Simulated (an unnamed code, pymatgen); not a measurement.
## From a powder pattern to the unit cell

The list is the powder pattern of one crystalline phase, taken with neutrons of λ = 1.909 Å. It contains Au, I, Te, Sn and S.

Calculated pattern (pymatgen): kinematic powder neutron diffraction, constant wavelength, bound coherent scattering lengths of natural elements, Lorentz factor 1/(sin² θ cos θ), nuclear scattering alone, isotropic B of 0.54 Å² (Au), 0.46 Å² (I), 0.54 Å² (Te), 0.52 Å² (Sn) and 0.64 Å² (S). Listed are all lines between 1° and 35°.

| 2θ (°) | d (Å) | I |
| --- | --- | --- |
| 14.419 | 7.6056 | 40.0 |
| 14.854 | 7.3841 | 11.8 |
| 19.719 | 5.5743 | 6.9 |
| 21.751 | 5.0590 | 5.4 |
| 26.365 | 4.1855 | 18.1 |
| 29.073 | 3.8028 | 47.0 |
| 29.965 | 3.6921 | 44.0 |
| 30.036 | 3.6835 | 100.0 |
| 30.747 | 3.6004 | 2.2 |
| 31.446 | 3.5223 | 8.0 |
| 32.072 | 3.4553 | 0.5 |
| 33.593 | 3.3030 | 10.4 |
| 34.104 | 3.2551 | 3.5 |
| 34.687 | 3.2019 | 30.1 |

**Task.** Index the lines, give the cell and say what the absences tell of the space group.

A cell with monoclinic axes accounts for every line: 1/d² = h²a*² + k²b*² + l²c*² + 2hl a*c* cos β*. Least squares over the listed lines gives a*² = 0.004322, b*² = 0.052760, c*² = 0.018340 and 2a*c* cos β* = 0.001723 Å⁻².

| 2θ (°) | 1/d² obs | hkl | 1/d² calc |
| --- | --- | --- | --- |
| 14.419 | 0.01729 | 200 | 0.01729 |
| 14.854 | 0.01834 | 001 | 0.01834 |
| 19.719 | 0.03218 | 2 0 -1 | 0.03218 |
| 21.751 | 0.03907 | 201 | 0.03907 |
| 26.365 | 0.05708 | 110 | 0.05708 |
| 29.073 | 0.06915 | 400 | 0.06915 |
| 29.965 | 0.07336 | 002 | 0.07336 |
| 30.036 | 0.07370 | 1 1 -1 | 0.07370 |
| 30.747 | 0.07714 | 111 | 0.07714 |
| 31.446 | 0.08060 | 4 0 -1 | 0.08060 |
| 32.072 | 0.08376 | 2 0 -2 | 0.08376 |
| 33.593 | 0.09166 | 310 | 0.09166 |
| 34.104 | 0.09438 | 401 | 0.09438 |
| 34.687 | 0.09754 | 202 | 0.09754 |

Cell: a = 15.2828 Å, b = 4.3536 Å, c = 7.4190 Å, β = 95.55°; volume 491.3 Å³. Other choices of a and c in the same plane describe the same lattice.

All indices obey h+k=2n, so the lattice is C-centred (C). The space group sets no further condition on zones or rows. Absences alone leave C2, Cm and C2/m; intensities must choose among them.

The lines alone don't give the cell's content. In the model, 2 formula units of Sn2Te2AuSI fill the cell, 35.1 Å³ a site, density 5.74 g/cm³.

The pattern was computed from this structure, Sn2Te2AuSI, Cm (no. 8):

```
site  atom       x    y       z
  2a    Au  0.1867  1/2  0.4545
  2a     I  0.0063  1/2  0.4340
  2a    Te  0.2645    0  0.3392
  2a    Te  0.2442  1/2  0.8174
  2a    Sn  0.1722    0  0.0018
  2a    Sn  0.4270    0  0.0627
  2a     S  0.0125    0  0.9494
```

A made-up structure: cell and coordinates come from a PBEsol relaxation of a made-up starting structure.

What the underlying runs cost (Sn2Te2AuSI), all on 4 threads of Arm Neoverse V2, shared host:

| program | run | level | atoms | k-mesh | cutoff | wall time |
| --- | --- | --- | --- | --- | --- | --- |
| pymatgen | neutron powder pattern | – | – | – | – | 1.1 s |
| unnamed code | cell relaxation | PBEsol | 7 | 6×6×4 | 420 eV | 4.5 min |

[Logs are printed without paths, hosts, clocks, repeated set-up lines and the standing remarks that a program may print on its own settings, such as how far it seeks lower states.]

[A formula made up here can match a known compound.]
